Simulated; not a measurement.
## BiAs (model cell, started as layered BN type): from the cell to its phonons

It takes space group P6_3/mmc (No. 194, hexagonal). Conventional cell: a = 4.982 Å, b = 4.982 Å, c = 6.046 Å, α = 90.00°, β = 90.00°, γ = 120.00°. Bi has 5 As at 2.88 to 3.02 Å nearest. As has 5 Bi at 2.88 to 3.02 Å nearest. Farther neighbours are not listed.

```xyz
4
Lattice="4.9821 0.0000 0.0000 -2.4910 4.3146 0.0000 0.0000 0.0000 6.0464" Properties=species:S:1:pos:R:3 pbc="T T T"
Bi    0.0000    2.8764    1.5116
Bi    2.4910    1.4382    4.5348
As    2.4910    1.4382    1.5116
As    0.0000    2.8764    4.5348
```

```yaml
method: DFT PBEsol, scalar-relativistic, plane waves, PAW
program: unnamed code
settings_of_one_run: cutoff 420 eV, 12×12×8 k-mesh, 2×2×2 q-mesh, Methfessel-Paxton occupations, smearing width 0.2 eV
cost: 2 runs, 9.3 min in all on 4 threads of Arm Neoverse V2, shared host (the runs of this entry)
notes: The structure was built from a prototype and need not be the compound’s stable phase. The program’s warnings: eigensolver not converged, phonon interpolation lacks quadrupole term and vibrations at or below zero. With no gap, or one that is small against the smearing, the frequencies hang on the k mesh and the smearing, most of all near Kohn anomalies. Spin-orbit coupling is left out, which can matter for the heavy elements here. A phonon run warned that its eigensolver left some bands unconverged in a pass. The starting cell was built on a prototype and not taken from a measurement, so the phase need not exist. These are harmonic frequencies at zero temperature: anharmonic shifts, linewidths and thermal expansion are left out.
space_group_within_0p01_a: P6_3/mmc
volume_per_atom: 32.5 Å³
electronic_character: no gap on this mesh
highest_optical_mode_at_the_zone_centre_no_lo_to_term: 145 cm⁻¹
lowest_optical_zone_centre_mode: -107 cm⁻¹
lowest_mode_on_the_q_mesh_acoustic_modes_at_gamma_apart: -107 cm⁻¹
highest_frequency_on_the_path_or_at_a_solved_wavevector: 158 cm⁻¹
imaginary_modes_on_the_2x2x2_q_mesh: yes
```

Modes are clearly imaginary (beyond 10i cm⁻¹) at 2 of the 4 irreducible wavevectors, most at Γ (107.1i cm⁻¹), so this structure is not a minimum of the energy. The optical modes at Γ span -107 to 145 cm⁻¹ (negative means imaginary).

[Logs are printed without paths, hosts, clocks, repeated set-up lines and the standing remarks that a program may print on its own settings, such as how far it seeks lower states.]

[Hosts, paths, dates, database ids (printed as entryN), source tags and the programs' standing remarks are cut or masked in the printed files.]
